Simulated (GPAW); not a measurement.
# STM contrast on 1T-PdS2 monolayer

What would a tunnelling microscope show on 1T-PdS2 monolayer?

Main program and level: GPAW 26.7.0; GPAW, PAW setups; layer in a repeated cell with vacuum, relaxation of atoms and in-plane cell, in the first sound run; inputs show where later runs differ.

**1. Set-up**

The cell holds 3 atoms: 2 S and 1 Pd. Its edges and angles: a = 3.550 Å, b = 3.550 Å, c = 20.178 Å, α = 90.0°, β = 90.0°, γ = 120.0°. Vacuum lies along c.

**2. Relaxation**

The atoms are relaxed first, since the surface dipole, and with it the work function, follows the positions of the outer layers.

run.py

```python
import json
import numpy as np
from ase import Atoms
from ase.filters import FrechetCellFilter
from ase.optimize import BFGS
from gpaw import GPAW, PW

slab = Atoms(
    ['S', 'Pd', 'S'],
    positions=[
        [1.77500, 1.02480, 9.00000],
        [0.00000, 0.00000, 10.08913],
        [-0.00000, 2.04959, 11.17826]],
    cell=[[3.55, 0.0, 0.0], [-1.775, 3.07439, 0.0], [0.0, 0.0, 20.1783]],
    pbc=[True, True, True])

slab.calc = GPAW(mode=PW(600), xc='PBE', kpts={'size': (9, 9, 1), 'gamma': True},
                 occupations={'name': 'fermi-dirac', 'width': 0.05}, nbands='160%',
                 convergence={'density': 1e-05}, maxiter=200,
                 symmetry={'tolerance': 1e-3}, txt='slab.txt')
result = {}
# The in-plane cell is free; stress needs a cell that repeats along all three vectors
path = []
opt = BFGS(FrechetCellFilter(slab, mask=[1, 1, 0, 0, 0, 1]), maxstep=0.2)
opt.attach(lambda: path.append((slab.get_potential_energy(), slab.positions.tolist(), slab.get_forces().tolist())))
result['relaxed'] = bool(opt.run(fmax=0.02, steps=45))
result['path'] = path
result['cell'] = slab.cell.tolist()
print('in-plane lattice', slab.cell.cellpar().round(4)[[0, 1, 5]])
energy = slab.get_potential_energy()
fermi = slab.calc.get_fermi_level()
v = slab.calc.get_electrostatic_potential().mean((0, 1)) - fermi
n = slab.calc.get_pseudo_density().mean((0, 1))
L = slab.cell[2, 2]
z = np.arange(len(v)) * L / len(v)
low, high = slab.positions[:, 2].min(), slab.positions[:, 2].max()
below, above = np.interp([low - 6.8, high + 6.8], z, v)
slopes = [np.interp(x, z, np.gradient(v, z)) for x in (low - 6.8, high + 6.8)]
eps = np.array([[slab.calc.get_eigenvalues(k, s) for k in range(len(slab.calc.get_ibz_k_points()))]
                for s in range(slab.calc.get_number_of_spins())]) - fermi
top, bottom = eps[eps < 0].max(), eps[eps > 0].min()
dipole = slab.get_dipole_moment()[2]
print(f'energy {energy:.4f} eV, Fermi level {fermi:.4f} eV, dipole {dipole:.5f} e A')
print(f'potential 6.8 A off the faces, from the Fermi level: lower {below:.4f} eV, upper {above:.4f} eV')
print(f'slope of the potential there: lower {slopes[0]:.5f}, upper {slopes[1]:.5f} eV/A')
print(f'nearest levels on the mesh: {top:.4f} and {bottom:.4f} eV')
print('magnetic moment', round(slab.get_magnetic_moment(), 3))
result.update(energy=energy, fermi=fermi, dipole=dipole, below=below, above=above, slopes=slopes, edges=[top, bottom],
              z=z.tolist(), v=v.tolist(), n=n.tolist(), positions=slab.positions.tolist(),
              forces=slab.get_forces(apply_constraint=False).tolist(), moments=slab.get_magnetic_moments().tolist())
json.dump(result, open('result.json', 'w'))
```

Started as:

```sh
> OMP_NUM_THREADS=1 OPENBLAS_NUM_THREADS=1 python run.py
```

The log of the run:

```text
Step          Energy          fmax
BFGS:    0      -12.289814        1.841008
BFGS:    1      -12.419352        1.309716
BFGS:    2      -12.540872        0.345193
BFGS:    3      -12.546834        0.240983
BFGS:    4      -12.551720        0.302644
BFGS:    5      -12.559879        0.312459
BFGS:    6      -12.567095        0.210748
BFGS:    7      -12.570273        0.069896
BFGS:    8      -12.570722        0.012256
in-plane lattice [  3.5537   3.5537 120.    ]
energy -12.5707 eV, Fermi level -2.7037 eV, dipole -0.00038 e A
potential 6.8 A off the faces, from the Fermi level: lower 5.7265 eV, upper 5.7277 eV
slope of the potential there: lower -0.00030, upper -0.00032 eV/A
nearest levels on the mesh: -0.6207 and 0.6066 eV
magnetic moment 0.0
```

Wall time 5.5 min (1 thread of Arm Neoverse V2, shared host); peak memory 0.39 GiB.

Numbers from this step:

```
dipole along the normal                    : -3.75e-4 e·Å
levels nearest the Fermi level on the mesh : -0.6207, 0.6066 eV from the Fermi level
```

The electrostatic potential energy of an electron (without an applied field's), less the Fermi level, planar mean by z:

z (Å), electrostatic potential energy of an electron (without an applied field's), less the Fermi level, planar mean (eV) and a bar from the least value:
```
        0        5.7 ##############################
        1        5.7 ##############################
        2        5.7 ##############################
        3        5.7 ##############################
        4        5.7 ##############################
        5        5.7 ##############################
        6        5.7 ##############################
        7        5.6 ##############################
        8        2.7 #########################
        9      -13.3 
       10      -13.6 
       11       -9.6 ######
       12        0.6 ######################
       13        5.5 ##############################
       14        5.7 ##############################
       15        5.7 ##############################
       16        5.7 ##############################
       17        5.7 ##############################
       18        5.7 ##############################
       19        5.7 ##############################
       20        5.7 ##############################
```

Table of pseudo valence density, planar mean by z:

```
z (Å)  pseudo valence density, planar mean (e/Å³)
    5                                      1.9e-5
    6                                      3.5e-4
    7                                     0.00736
    8                                       0.150
    9                                       0.403
   10                                        1.61
   11                                       0.472
   12                                       0.223
   13                                      0.0128
   14                                      6.0e-4
   15                                      3.2e-5
```

The relaxation lowered the energy of the cell by 0.281 eV (energies extrapolated to zero smearing; the optimiser's log prints free energies). The largest force left on a free atom is 0.012 eV/Å.

**3. Plane waves, PBE**

The work function is the vacuum plateau of the electrostatic potential less the Fermi level; a dipole layer lets the two faces have plateaus of their own.

This step: GPAW, PAW setups; slab in vacuum (GPAW 26.7.0).

The cell differs from the one that the last finished run ended in (c 20.178 → 20.491 Å).

run.py

```python
import json
import numpy as np
from ase import Atoms
from ase.dft.stm import STM
from gpaw import GPAW, PW

slab = Atoms(
    ['S', 'Pd', 'S'],
    positions=[
        [1.77683, 1.02586, 9.00000],
        [-0.00000, -0.00000, 10.24574],
        [-0.00000, 2.05171, 11.49148]],
    cell=[[3.55367, 0.0, 0.0], [-1.77683, 3.07757, 0.0], [0.0, 0.0, 20.4915]],
    pbc=[True, True, False])

slab.calc = GPAW(mode=PW(400), xc='PBE', kpts={'size': (9, 9, 1), 'gamma': True},
                 occupations={'name': 'fermi-dirac', 'width': 0.05}, nbands='160%',
                 convergence={'density': 1e-05}, maxiter=200,
                 poissonsolver={'dipolelayer': 'xy'},
                 symmetry={'tolerance': 1e-3}, txt='slab.txt')
result = {}
energy = slab.get_potential_energy()
fermi = slab.calc.get_fermi_level()
v = slab.calc.get_electrostatic_potential().mean((0, 1)) - fermi
n = slab.calc.get_pseudo_density().mean((0, 1))
L = slab.cell[2, 2]
z = np.arange(len(v)) * L / len(v)
low, high = slab.positions[:, 2].min(), slab.positions[:, 2].max()
below, above = np.interp([low - 6.8, high + 6.8], z, v)
slopes = [np.interp(x, z, np.gradient(v, z)) for x in (low - 6.8, high + 6.8)]
eps = np.array([[slab.calc.get_eigenvalues(k, s) for k in range(len(slab.calc.get_ibz_k_points()))]
                for s in range(slab.calc.get_number_of_spins())]) - fermi
top, bottom = eps[eps < 0].max(), eps[eps > 0].min()
dipole = slab.get_dipole_moment()[2]
print(f'energy {energy:.4f} eV, Fermi level {fermi:.4f} eV, dipole {dipole:.5f} e A')
print(f'potential 6.8 A off the faces, from the Fermi level: lower {below:.4f} eV, upper {above:.4f} eV')
print(f'slope of the potential there: lower {slopes[0]:.5f}, upper {slopes[1]:.5f} eV/A')
print(f'nearest levels on the mesh: {top:.4f} and {bottom:.4f} eV')
print('magnetic moment', round(slab.get_magnetic_moment(), 3))
result.update(energy=energy, fermi=fermi, dipole=dipole, below=below, above=above, slopes=slopes, edges=[top, bottom],
              z=z.tolist(), v=v.tolist(), n=n.tolist(), positions=slab.positions.tolist(),
              forces=slab.get_forces(apply_constraint=False).tolist(), moments=slab.get_magnetic_moments().tolist())

# Images need the states of the whole zone, up to time reversal
slab.calc = slab.calc.fixed_density(symmetry={'point_group': False}, txt='states.txt', nbands='250%',
                                    convergence={'bands': 'CBM+1.3'})
stm = STM(slab)
result['stm'] = []
for bias in [-1.0, 1.0]:
    height = high + 3.5
    current = stm.get_averaged_current(bias, height)
    x, y, h = stm.scan(bias, current)
    i, f = divmod(height / L * stm.ldos.shape[2], 1)
    I = abs((1 - f) * stm.ldos[:, :, int(i)] + f * stm.ldos[:, :, int(i) + 1])
    print(f'bias {bias} V: mean current at 3.5 A {current:.4e}, corrugation {np.ptp(h):.4f} A')
    result['stm'].append(dict(bias=bias, current=current, h=(h - high).tolist(), I=I.tolist()))
json.dump(result, open('result.json', 'w'))
```

The log of the run:

```text
energy -12.5065 eV, Fermi level -2.7507 eV, dipole -0.00017 e A
potential 6.8 A off the faces, from the Fermi level: lower 5.7271 eV, upper 5.7302 eV
slope of the potential there: lower -0.00003, upper 0.00003 eV/A
nearest levels on the mesh: -0.6218 and 0.6075 eV
magnetic moment 0.0
bias -1.0 V: mean current at 3.5 A 1.3611e-05, corrugation 0.2243 A
bias 1.0 V: mean current at 3.5 A 1.3721e-05, corrugation 0.1359 A
```

The job ended after 1.9 min (1 thread; peak memory 0.35 GiB).

This step gave:

```yaml
dipole_along_the_normal: -1.68e-4 e·Å
levels_nearest_the_fermi_level_on_the_mesh: -0.6218, 0.6075 eV from the Fermi level
upper_work_function: 5.730 eV
lower_work_function: 5.727 eV
corrugation_minus_1: 0.2243 Å
corrugation_1: 0.1359 Å
upper_ionisation_energy: 6.352 eV
```

Electrostatic potential energy of an electron (without an applied field's), less the Fermi level, planar mean against z:

z (Å), electrostatic potential energy of an electron (without an applied field's), less the Fermi level, planar mean (eV) and a bar from the least value:
```
      0.0        5.7 ##############################
      0.5        5.7 ##############################
      1.0        5.7 ##############################
      1.5        5.7 ##############################
      2.0        5.7 ##############################
      2.5        5.7 ##############################
      3.0        5.7 ##############################
      3.5        5.7 ##############################
      4.0        5.7 ##############################
      4.5        5.7 ##############################
      5.0        5.7 ##############################
      5.5        5.7 ##############################
      6.0        5.7 ##############################
      6.5        5.7 ##############################
      7.0        5.6 ##############################
      7.5        5.3 #############################
      8.0        3.9 ###########################
      8.5       -2.6 ##################
      9.0      -14.5 
      9.5       -7.3 ###########
     10.0      -11.7 ####
     10.5      -11.5 ####
     11.0       -7.4 ##########
     11.5      -14.5 
     12.0       -2.4 ##################
     12.5        3.9 ###########################
     13.0        5.3 #############################
     13.5        5.6 ##############################
     14.0        5.7 ##############################
     14.5        5.7 ##############################
     15.0        5.7 ##############################
     15.5        5.7 ##############################
     16.0        5.7 ##############################
     16.5        5.7 ##############################
     17.0        5.7 ##############################
     17.5        5.7 ##############################
     18.0        5.7 ##############################
     18.5        5.7 ##############################
     19.0        5.7 ##############################
     19.5        5.7 ##############################
     20.0        5.7 ##############################
```

Pseudo valence density, planar mean against z:

z (Å), pseudo valence density, planar mean (e/Å³) and a bar:
```
     0.00       0.00 
     0.64       0.00 
     1.07       0.00 
     1.71       0.00 
     2.13       0.00 
     2.77       0.00 
     3.20       0.00 
     3.84       0.00 
     4.48       0.00 
     4.91       0.00 
     5.55       0.00 
     5.98       0.00 
     6.62       0.00 
     7.04       0.01 
     7.68       0.04 #
     8.32       0.22 #####
     8.75       0.34 ########
     9.39       0.49 ###########
     9.82       0.81 ##################
    10.46       1.37 ##############################
    10.89       0.56 ############
    11.53       0.33 #######
    11.95       0.31 #######
    12.59       0.07 ##
    13.23       0.01 
    13.66       0.00 
    14.30       0.00 
    14.73       0.00 
    15.37       0.00 
    15.80       0.00 
    16.44       0.00 
    17.08       0.00 
    17.50       0.00 
    18.14       0.00 
    18.57       0.00 
    19.21       0.00 
    19.64       0.00 
    20.28       0.00
```

Tip height over the top atom over a1 and a2. Sample bias -1 V, constant current at the mean current 3.5 Å over the top atom.

Ten even steps from '_' (3.39 Å) to '@' (3.62 Å):
```
____..::==++****####****++==::..____
....::==++**####%%####**++==::....__
..::==**##%%%%%%%%%%%%##**==::......
::==++##%%@@@@@@@@@@%%##++==::::..::
--++**%%@@@@@@@@@@@@%%**++--::::::::
==**##%%@@@@@@@@@@%%##**==--::::::--
++**##%%@@@@@@@@%%##**++--::::::::--
**##%%%%@@@@@@%%%%##**==--::::::--==
**####%%@@@@%%####**==--::::::::--==
****##%%%%%%##****==--::::..::::--==
++****####****++==--::........::--==
==++++**++++==----::::......::::----
--========----::::::........::::::--
::::::::::::::::::::::..::::::::::::
........::::::::::::::::::::::::::::
..__......::::::----------::::::....
______..::::----========----::::..__
____....::--==++******++==--::....__
```
Columns: a1 from 0 to 0.944; rows upwards: a2 from 0 to 0.944.

(Continued in part 2 of 2.)

[Logs are printed without paths, hosts, clocks, repeated set-up lines and the standing remarks that a program may print on its own settings, such as how far it seeks lower states.]

[Hosts, paths, dates, database ids (printed as entryN), source tags and the programs' standing remarks are cut or masked in the printed files.]
